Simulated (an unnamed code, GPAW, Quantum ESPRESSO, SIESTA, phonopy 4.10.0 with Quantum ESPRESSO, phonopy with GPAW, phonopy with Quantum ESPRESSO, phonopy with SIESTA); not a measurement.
## BiPb3 (Pm-3m): modes at Γ in several programs

Is this structure of BiPb3 (Pm-3m) stable at the zone centre, and do the programs agree?

Main program and level: Quantum ESPRESSO 7.5; DFT PBE, scalar-relativistic, plane waves, JTH PAW pseudopotentials (first level).

The structure was built from a prototype and need not be the compound's stable phase.

## 1. The structure

It takes space group Pm-3m (No. 221, cubic). The conventional cell has a = 4.919 Å, b = 4.919 Å, c = 4.919 Å, α = 90.00°, β = 90.00°, γ = 90.00°. Bi has 12 Pb at 3.48 Å nearest. Nearest to Pb lie 8 Pb at 3.48 Å and 4 Bi at 3.48 Å. Farther neighbours are not listed.

As a file:

```cif
data_structure
_symmetry_space_group_name_H-M 'Pm-3m'
_symmetry_Int_Tables_number 221
_cell_length_a 4.9192
_cell_length_b 4.9192
_cell_length_c 4.9192
_cell_angle_alpha 90.000
_cell_angle_beta 90.000
_cell_angle_gamma 90.000
_cell_volume 119.04
loop_
_atom_site_label
_atom_site_type_symbol
_atom_site_symmetry_multiplicity
_atom_site_Wyckoff_symbol
_atom_site_fract_x
_atom_site_fract_y
_atom_site_fract_z
_atom_site_occupancy
Bi1 Bi 1 a 0.00000 0.00000 0.00000 1
Pb1 Pb 3 c 0.00000 0.50000 0.50000 1
```

## 2. A probe with smearing

A cheap run with smearing and empty bands tells whether the crystal has a gap, which sets the smearing width and the k meshes later on.

This step: DFT PBE, scalar-relativistic, plane waves, PAW; PAW set soft_1 (unnamed code).

The input, input.yaml:

```yaml
crystal:
  lattice:
    - [4.91923579, 0.0, 0.0]
    - [0.0, 4.91923579, 0.0]
    - [0.0, 0.0, 4.91923579]
  atoms:
    - { symbol: Bi, position: [0.0, 0.0, 0.0] }
    - { symbol: Pb, position: [0.0, 0.5, 0.5] }
    - { symbol: Pb, position: [0.5, 0.0, 0.5] }
    - { symbol: Pb, position: [0.5, 0.5, 0.0] }
kpoints:
  mp_grid: { grid: [4, 4, 4] }
hamiltonian:
  xc: pbe
  pseudopotentials: { kind: paw, paw: { folder: soft_1 } }
scf:
  occupations: { method: gaussian, width: 0.1 }
output:
  forces: true
  stress: true
  eigenvalues: true
```

Started as:

```console
dft run input.yaml --threads 4 --pin off --max-ram 9216MiB --backend cpu --events-out ev --progress --plain --runs-dir out
```

Numbers of over 12 decimals in the logs are rounded to 6 here.

Log:

```text
Engine: dft, aarch64-unknown-linux-gnu
Pseudopotentials: kind: paw
Pseudopotential: Bi, paw, valence charge 15, recommended cutoff 420 eV (normal), soft_1/Bi.paw
Pseudopotential: Pb, paw, valence charge 14, recommended cutoff 420 eV (normal), soft_1/Pb.paw
Functional definition: PBE
  parameter kappa = 0.804
  parameter beta = 0.066725
  exchange = pbe_x(kappa = kappa, mu = beta*pi^2/3)
  correlation = pbe_c(beta = beta)
Crystal: 4 atoms, lattice volume = 119.040 Å³
Basis set: ecut = 420 eV, 2325 PW (Γ), exchange–correlation on 72×72×72 points (8 copies of the dense FFT grid, shifted against one another)
Bands: 35, of which v1, the nominal top of the filled ones, is band 29 counted from 1 (28 counted from 0)
Symmetry: 48 space group operations
Space group: Pm-3m (ITA 221), of the structure as read, at distance tolerance 4.9e-5 Å
k-points: 10 of 64
[...]
Σ components = -48125.442132   (vs F -48125.442132, Δ=0.00e0)
--- Forces (eV/Å), atoms counted from 1 ---
  atom   1  Bi    -0.00000000    -0.00000000     0.00000000
  atom   2  Pb     0.00000000     0.00000000    -0.00000000
  atom   3  Pb    -0.00000000    -0.00000000    -0.00000000
  atom   4  Pb     0.00000000    -0.00000000    -0.00000000
  max |Σ_I F_I| component: 4.68e-29 eV/Å
--- Stress (GPa, compression-positive) ---
        4.412470      -0.000000       0.000000
        0.000000       4.412470       0.000000
        0.000000       0.000000       4.412470
  P = ⅓ Tr σ = 4.4125 GPa (44.125 kbar)
--- Band table (eV; the first three rows and the last of 10) ---
  k-point 0: bands = [... 25 lower, 8.0091, 8.0091, 13.0356, 13.0356, 13.0356, 13.7222, 13.7222, 13.7222, ... 2 higher]
  k-point 1: bands = [... 25 lower, 8.4993, 10.0923, 11.9174, 11.9174, 12.1050, 12.5119, 13.9130, 13.9130, ... 2 higher]
  k-point 2: bands = [... 25 lower, 9.6551, 10.1793, 10.1793, 11.3412, 11.7700, 13.5403, 13.6348, 15.0304, ... 2 higher]
  k-point 9: bands = [... 25 lower, 7.0201, 7.0201, 7.3440, 16.2002, 16.2002, 16.2002, 17.3237, 17.3237, ... 2 higher]
[key lines of the parts left out:]
SCF converged after 7 iterations
Free energy (F): -48125.442132 eV
Fermi energy:    11.973076 eV
```

The job ended after 0.91 s (4 threads of Arm Neoverse V1, shared host; peak memory 0.4 GiB).

Numbers from this step:

```
pressure          : 4.412 GPa
volume per atom   : 29.76 Å³
gap on the k-mesh : 0 eV
```

No gap opens on this mesh, so smearing is kept; the start stands at 4.4 GPa.

## 3. The level's own cell, Quantum ESPRESSO PBE

A level has its own equilibrium cell, which is sought here; levels that aren't relaxed below take the first one's cell. Plane waves with JTH PAW potentials: the basis doesn't move with the atoms and converges with the cutoff.

This step: DFT PBE, scalar-relativistic, plane waves, JTH PAW pseudopotentials (Quantum ESPRESSO 7.5).

The input, relax.py:

```python
import os
import numpy as np
from ase.io import read, write
from ase.calculators.espresso import Espresso, EspressoProfile
from ase.constraints import FixSymmetry
from ase.optimize import BFGS
from ase.filters import FrechetCellFilter

def calculator(label):
    return Espresso(profile=EspressoProfile(command='mpirun -n 4 pw.x -nk 4', pseudo_dir=os.path.abspath('pseudo')), directory=label,
                    pseudopotentials={'Bi': 'Bi.upf', 'Pb': 'Pb.upf'}, kpts=(8, 8, 8),
                    input_data=dict(ecutwfc=54.0, ecutrho=270.0, occupations='smearing', smearing='fd', degauss=0.00735, conv_thr=1e-10,
                                    mixing_beta=0.7, electron_maxstep=200, tprnfor=True, tstress=True, disk_io='none'))

atoms = read('POSCAR')
atoms.set_constraint(FixSymmetry(atoms, symprec=1e-3))
atoms.calc = calculator('relax')
opt = BFGS(FrechetCellFilter(atoms), trajectory='relax.traj')
if not opt.run(fmax=0.002, steps=80):
    raise RuntimeError('relaxation not converged')
print('cell', atoms.cell.cellpar().round(4), 'volume per atom', round(atoms.get_volume() / len(atoms), 4))
```

The input, POSCAR:

```
Bi Pb
 1.0000000000000000
     4.9192357900000001    0.0000000000000000    0.0000000000000000
     0.0000000000000000    4.9192357900000001    0.0000000000000000
     0.0000000000000000    0.0000000000000000    4.9192357900000001
 Bi  Pb 
   1   3
Direct
  0.0000000000000000  0.0000000000000000  0.0000000000000000
  0.0000000000000000  0.5000000000000000  0.5000000000000000
  0.5000000000000000  0.0000000000000000  0.5000000000000000
  0.5000000000000000  0.5000000000000000  0.0000000000000000
```

Started as:

```console
python relax.py
```

Log:

```text
[clock times left out]
Step          Energy          fmax
BFGS:    0   -47865.292833        0.657780
BFGS:    1   -47865.312899        0.585052
BFGS:    2   -47865.404215        0.056731
BFGS:    3   -47865.406874        0.000234
cell [ 5.0351  5.0351  5.0351 90.     90.     90.    ] volume per atom 31.9124
```

Step by step:

```
step  energy less that of the first step (eV)  volume (Å³)
   1                                   0.0000       119.04
   2                                  -0.0201       119.88
   3                                  -0.1114       126.87
   4                                  -0.1140       127.65
```

```
conventional cell, symmetrised  before  after  change
                         a (Å)   4.919  5.035  +2.4 %
                         b (Å)   4.919  5.035  +2.4 %
                         c (Å)   4.919  5.035  +2.4 %
              volume (Å³/atom)   29.76  31.91  +7.2 %
```

The relaxed structure:

```
Bi Pb
1.0
     5.03508    0.00000    0.00000
     0.00000    5.03508    0.00000
     0.00000    0.00000    5.03508
Bi Pb
1 3
Direct
  0.00000 0.00000 0.00000
  0.00000 0.50000 0.50000
  0.50000 0.00000 0.50000
  0.50000 0.50000 0.00000
```

Numbers from this step:

| Property | Result |
| --- | --- |
| volume per atom | 31.91 Å³ |

The cutoff is raised for this step, since the stress converges more slowly than the forces and a low one would shrink the cell.

## 4. Forces on displaced atoms, Quantum ESPRESSO PBE (own cell)

At the zone centre all cells move alike, so single atoms of the unit cell are moved, by 0.03 Å along the few directions that symmetry leaves unlike.

The input, forces.py:

```python
import os
import numpy as np
from ase.io import read, write
from ase.calculators.espresso import Espresso, EspressoProfile
from glob import glob

def calculator(label):
    return Espresso(profile=EspressoProfile(command='mpirun -n 4 pw.x -nk 4', pseudo_dir=os.path.abspath('pseudo')), directory=label,
                    pseudopotentials={'Bi': 'Bi.upf', 'Pb': 'Pb.upf'}, kpts=(8, 8, 8),
                    input_data=dict(ecutwfc=40.0, ecutrho=200.0, occupations='smearing', smearing='fd', degauss=0.00735, conv_thr=1e-10,
                                    mixing_beta=0.7, electron_maxstep=200, tprnfor=True, tstress=False, disk_io='none'))

forces = []
for name in sorted(glob('POSCAR-*')):
    atoms = read(name, format='vasp')
    atoms.calc = calculator(name.replace('POSCAR', 'disp'))
    forces.append(atoms.get_forces())
    print(name, 'energy', round(atoms.get_potential_energy(), 6), 'eV  largest force', round(float(abs(forces[-1]).max()), 5), 'eV/A', flush=True)
np.save('forces.npy', np.array(forces))
```

The input, POSCAR:

```
Bi Pb
 1.0000000000000000
     5.0350820999999986    0.0000000000000000    0.0000000000000000
     0.0000000000000000    5.0350820999999986    0.0000000000000000
     0.0000000000000000    0.0000000000000000    5.0350820999999986
 Bi  Pb 
   1   3
Direct
  0.0000000000000000  0.0000000000000000  0.0000000000000000
  0.0000000000000000  0.5000000000000000  0.5000000000000000
  0.5000000000000000  0.0000000000000000  0.5000000000000000
  0.5000000000000000  0.5000000000000000  0.0000000000000000
```

The input, displace.py:

```python
import phonopy
from phonopy.interface.calculator import read_crystal_structure, write_supercells_with_displacements

cell, info = read_crystal_structure('POSCAR', interface_mode='vasp')
ph = phonopy.Phonopy(cell, supercell_matrix=[1, 1, 1], primitive_matrix='P')
ph.generate_displacements(distance=0.03)
write_supercells_with_displacements('vasp', ph.supercell, ph.supercells_with_displacements)
ph.save('phonopy_disp.yaml')
print(len(ph.supercells_with_displacements), 'displaced supercells of', len(ph.supercell), 'atoms')
```

Started as:

```console
python displace.py
python forces.py
```

Log:

```text
POSCAR-001 energy -47865.320274 eV  largest force 0.02583 eV/A
POSCAR-002 energy -47865.320085 eV  largest force 0.02948 eV/A
```

The largest force components lie between 0.026 and 0.029 eV/Å. The forces are taken at 40 Ry, well under the cutoff of the relaxation, so they carry a larger basis error.

## 5. Force constants by phonopy, Quantum ESPRESSO PBE (own cell)

Forces over shifts give the constants, symmetry fills in the rest, and the drift of the forces is removed so that the acoustic modes vanish at Γ.

The input, phonons.py:

```python
import numpy as np
import phonopy

ph = phonopy.load('phonopy_disp.yaml', produce_fc=False, is_nac=False)
f = np.load('forces.npy')
ph.forces = f - f.mean(axis=1, keepdims=True)
ph.produce_force_constants()
ph.symmetrize_force_constants()
ph.run_qpoints([[0, 0, 0]])
print('THz', np.round(ph.qpoints.frequencies[0], 3))
ph.set_irreps([0, 0, 0], degeneracy_tolerance=0.05)
ph.show_irreps()
```

Started as:

```console
python phonons.py
```

Log:

```text
THz [-0.    -0.     0.     0.748  0.748  0.748  0.812  0.812  0.812  2.023
  2.023  2.023]

-------------------------------
  Irreducible representations
-------------------------------
q-point: [0. 0. 0.]
Point group: m-3m
Point group at q-point: m-3m

Original rotation matrices:

     1         2         3         4         5         6
 --------  --------  --------  --------  --------  --------
  1  0  0  -1  0  0   0 -1  0   0  1  0  -1  0  0   1  0  0
  0  1  0   0 -1  0   1  0  0  -1  0  0   0 -1  0   0  1  0
  0  0  1   0  0 -1   0  0  1   0  0 -1   0  0  1   0  0 -1

     7         8         9        10        11        12
 --------  --------  --------  --------  --------  --------
  0  1  0   0 -1  0   1  0  0  -1  0  0   0 -1  0   0  1  0
 -1  0  0   1  0  0   0 -1  0   0  1  0  -1  0  0   1  0  0
  0  0  1   0  0 -1   0  0 -1   0  0  1   0  0 -1   0  0  1

    13        14        15        16        17        18
 --------  --------  --------  --------  --------  --------
 -1  0  0   1  0  0   0  1  0   0 -1  0   0  0  1   0  0 -1
  0  1  0   0 -1  0   1  0  0  -1  0  0   1  0  0  -1  0  0
  0  0 -1   0  0  1   0  0 -1   0  0  1   0  1  0   0 -1  0

    19        20        21        22        23        24
 --------  --------  --------  --------  --------  --------
  0  0  1   0  0 -1   0  0  1   0  0 -1   0  0  1   0  0 -1
  0 -1  0   0  1  0  -1  0  0   1  0  0   0  1  0   0 -1  0
  1  0  0  -1  0  0   0 -1  0   0  1  0  -1  0  0   1  0  0

    25        26        27        28        29        30
 --------  --------  --------  --------  --------  --------
  0  0 -1   0  0  1   0  0 -1   0  0  1   0  0 -1   0  0  1
  1  0  0  -1  0  0   0 -1  0   0  1  0  -1  0  0   1  0  0
  0 -1  0   0  1  0  -1  0  0   1  0  0   0  1  0   0 -1  0

    31        32        33        34        35        36
 --------  --------  --------  --------  --------  --------
  0  0 -1   0  0  1   0  1  0   0 -1  0   1  0  0  -1  0  0
[...]
37        38        39        40        41        42
 --------  --------  --------  --------  --------  --------
[...]
43        44        45        46        47        48
 --------  --------  --------  --------  --------  --------
[...]
Transformation matrix:

 1.000  0.000  0.000
 0.000  1.000  0.000
 0.000  0.000  1.000

Rotation matrices after transformation matrix:

     E         i        C4        S4       C4^2       sgh
 --------  --------  --------  --------  --------  --------
[...]
C4        S4       C4^2       sgh       C2        sgd
 --------  --------  --------  --------  --------  --------
[...]
C4^2       sgh       C2        sgd       C3        S6
 --------  --------  --------  --------  --------  --------
[...]
C2        sgd       C3        S6        C4        S4
 --------  --------  --------  --------  --------  --------
[...]
C3        S6        C2        sgd       C3        S6
 --------  --------  --------  --------  --------  --------
[...]
C4        S4        C3        S6        C4        S4
 --------  --------  --------  --------  --------  --------
[...]
0  1  0   0 -1  0   0  0  1   0  0 -1   0  0  1   0  0 -1
  1  0  0  -1  0  0   1  0  0  -1  0  0   0 -1  0   0  1  0

    C3        S6        C2        sgd       C3        S6
 --------  --------  --------  --------  --------  --------
  0 -1  0   0  1  0  -1  0  0   1  0  0   0 -1  0   0  1  0
  0  0  1   0  0 -1   0  0  1   0  0 -1   0  0 -1   0  0  1
 -1  0  0   1  0  0   0  1  0   0 -1  0   1  0  0  -1  0  0

    C2        sgd       C3        S6        C4        S4
 --------  --------  --------  --------  --------  --------
 -1  0  0   1  0  0   0  1  0   0 -1  0   1  0  0  -1  0  0
  0  0 -1   0  0  1   0  0 -1   0  0  1   0  0 -1   0  0  1
  0 -1  0   0  1  0  -1  0  0   1  0  0   0  1  0   0 -1  0

Character table:

  1 (  -0.000): T1u
    ( 3,   0.0) ( 3, 180.0) ( 1,   0.0) ( 1, 180.0) ( 1, 180.0) ( 1,   0.0)
    ( 1,   0.0) ( 1, 180.0) ( 1, 180.0) ( 1,   0.0) ( 1, 180.0) ( 1,   0.0)
    ( 1, 180.0) ( 1,   0.0) ( 1, 180.0) ( 1,   0.0) ( 0,   0.0) ( 0,   0.0)
    ( 1, 180.0) ( 1,   0.0) ( 0,   0.0) ( 0,   0.0) ( 1,   0.0) ( 1, 180.0)
    ( 0,   0.0) ( 0,   0.0) ( 1, 180.0) ( 1,   0.0) ( 0,   0.0) ( 0,   0.0)
    ( 1,   0.0) ( 1, 180.0) ( 0,   0.0) ( 0,   0.0) ( 1,   0.0) ( 1, 180.0)
    ( 0,   0.0) ( 0,   0.0) ( 1, 180.0) ( 1,   0.0) ( 0,   0.0) ( 0,   0.0)
    ( 1, 180.0) ( 1,   0.0) ( 0,   0.0) ( 0,   0.0) ( 1,   0.0) ( 1, 180.0)

  4 (   0.748): T1u
    ( 3,   0.0) ( 3, 180.0) ( 1,   0.0) ( 1, 180.0) ( 1, 180.0) ( 1,   0.0)
    ( 1,   0.0) ( 1, 180.0) ( 1, 180.0) ( 1,   0.0) ( 1, 180.0) ( 1,   0.0)
    ( 1, 180.0) ( 1,   0.0) ( 1, 180.0) ( 1,   0.0) ( 0,   0.0) ( 0,   0.0)
    ( 1, 180.0) ( 1,   0.0) ( 0,   0.0) ( 0,   0.0) ( 1,   0.0) ( 1, 180.0)
    ( 0,   0.0) ( 0,   0.0) ( 1, 180.0) ( 1,   0.0) ( 0,   0.0) ( 0,   0.0)
    ( 1,   0.0) ( 1, 180.0) ( 0,   0.0) ( 0,   0.0) ( 1,   0.0) ( 1, 180.0)
    ( 0,   0.0) ( 0,   0.0) ( 1, 180.0) ( 1,   0.0) ( 0,   0.0) ( 0,   0.0)
    ( 1, 180.0) ( 1,   0.0) ( 0,   0.0) ( 0,   0.0) ( 1,   0.0) ( 1, 180.0)

  7 (   0.812): T2u
[...]
10 (   2.023): T1u
    ( 3,   0.0) ( 3, 180.0) ( 1,   0.0) ( 1, 180.0) ( 1, 180.0) ( 1,   0.0)
    ( 1,   0.0) ( 1, 180.0) ( 1, 180.0) ( 1,   0.0) ( 1, 180.0) ( 1,   0.0)
    ( 1, 180.0) ( 1,   0.0) ( 1, 180.0) ( 1,   0.0) ( 0,   0.0) ( 0,   0.0)
    ( 1, 180.0) ( 1,   0.0) ( 0,   0.0) ( 0,   0.0) ( 1,   0.0) ( 1, 180.0)
    ( 0,   0.0) ( 0,   0.0) ( 1, 180.0) ( 1,   0.0) ( 0,   0.0) ( 0,   0.0)
    ( 1,   0.0) ( 1, 180.0) ( 0,   0.0) ( 0,   0.0) ( 1,   0.0) ( 1, 180.0)
    ( 0,   0.0) ( 0,   0.0) ( 1, 180.0) ( 1,   0.0) ( 0,   0.0) ( 0,   0.0)
    ( 1, 180.0) ( 1,   0.0) ( 0,   0.0) ( 0,   0.0) ( 1,   0.0) ( 1, 180.0)
```

Numbers from this step:

| Quantity | Value |
| --- | --- |
| highest optical zone-centre mode (no LO-TO term) | 67.48 cm⁻¹ |
| lowest optical zone-centre mode | 24.95 cm⁻¹ |

No LO-TO term; unit eigenvectors of the mass-weighted matrix. Modes at Γ, with each element's share of the kinetic energy:

```
mode  frequency (cm⁻¹)  symmetry  Bi %  Pb %
   1               0.0       T1u    25    75
   2               0.0       T1u    25    75
   3               0.0       T1u    25    75
   4              24.9       T1u    59    41
   5              24.9       T1u    59    41
   6              24.9       T1u    59    41
   7              27.1       T2u     0   100
   8              27.1       T2u     0   100
   9              27.1       T2u     0   100
  10              67.5       T1u    16    84
  11              67.5       T1u    16    84
  12              67.5       T1u    16    84
```

Displacements in mode 5 (24.9 cm⁻¹), the largest set to 1:
```
Bi1  0.00  0.20  1.00
Pb2  0.00 -0.02 -0.09
Pb3  0.00 -0.16 -0.09
Pb4  0.00 -0.02 -0.84
```

Displacements in mode 9 (27.1 cm⁻¹), the largest set to 1:
```
Bi1  0.00  0.00  0.00
Pb2  0.00 -0.16  1.00
Pb3  0.16  0.00 -1.00
Pb4 -0.16  0.16  0.00
```

The lowest optical mode at Γ lies at 25 cm⁻¹.

## 6. Relaxing the cell, GPAW PBE

A level has its own equilibrium cell, which is sought here; levels that aren't relaxed below take the first one's cell. Plane waves don't move with the atoms and converge with the cutoff; the PAW setups add fixed atomic parts.

This step: DFT PBE, scalar-relativistic, plane waves, GPAW PAW setups (GPAW 26.7.0).

The input, relax.py:

```python
import os
import numpy as np
from ase.io import read, write
from gpaw import GPAW, PW, FermiDirac
from ase.constraints import FixSymmetry
from ase.optimize import BFGS
from ase.filters import FrechetCellFilter

def calculator(label):
    return GPAW(mode=PW(650), xc='PBE', kpts={'size': (8, 8, 8), 'gamma': True}, occupations=FermiDirac(0.1),
                convergence={'forces': 1e-4, 'density': 1e-7}, maxiter=200, txt=label + '.txt')

atoms = read('POSCAR')
atoms.set_constraint(FixSymmetry(atoms, symprec=1e-3))
atoms.calc = calculator('relax')
opt = BFGS(FrechetCellFilter(atoms), trajectory='relax.traj')
if not opt.run(fmax=0.002, steps=80):
    raise RuntimeError('relaxation not converged')
print('cell', atoms.cell.cellpar().round(4), 'volume per atom', round(atoms.get_volume() / len(atoms), 4))
```

POSCAR is that of step 4.

Started as:

```console
mpirun -n 4 gpaw python relax.py
```

Log:

```text
[clock times left out]
Step          Energy          fmax
BFGS:    0      -16.117248        0.039064
BFGS:    1      -16.117313        0.035538
BFGS:    2      -16.117637        0.000311
cell [ 5.0429  5.0429  5.0429 90.     90.     90.    ] volume per atom 32.0607
cell [ 5.0429  5.0429  5.0429 90.     90.     90.    ] volume per atom 32.0607
cell [ 5.0429  5.0429  5.0429 90.     90.     90.    ] volume per atom 32.0607
cell [ 5.0429  5.0429  5.0429 90.     90.     90.    ] volume per atom 32.0607
```

Step by step:

```
step  energy less that of the first step (eV)  volume (Å³)
   1                                   0.0000       127.65
   2                                  -0.0001       127.70
   3                                  -0.0004       128.24
```

```
conventional cell, symmetrised  before  after  change
                         a (Å)   5.035  5.043  +0.2 %
                         b (Å)   5.035  5.043  +0.2 %
                         c (Å)   5.035  5.043  +0.2 %
              volume (Å³/atom)   31.91  32.06  +0.5 %
```

Final coordinates:

```xyz
4
Lattice="5.0429 0.0000 0.0000 0.0000 5.0429 0.0000 0.0000 0.0000 5.0429" Properties=species:S:1:pos:R:3 pbc="T T T"
Bi    0.0000    0.0000    0.0000
Pb    0.0000    2.5214    2.5214
Pb    2.5214    0.0000    2.5214
Pb    2.5214    2.5214    0.0000
```

Numbers from this step:

```yaml
volume_per_atom: 32.06 Å³
```

Its volume is 0.5 % above that of the first level. The cutoff is raised for this step, since the stress converges more slowly than the forces and a low one would shrink the cell.

(Continued in part 2 of 2.)

[Host names and launcher messages were left out of these logs when they were recorded.]

[Logs are printed without paths, hosts, clocks, repeated set-up lines and the standing remarks that a program may print on its own settings, such as how far it seeks lower states.]

[Hosts, paths, dates, database ids (printed as entryN), source tags and the programs' standing remarks are cut or masked in the printed files.]
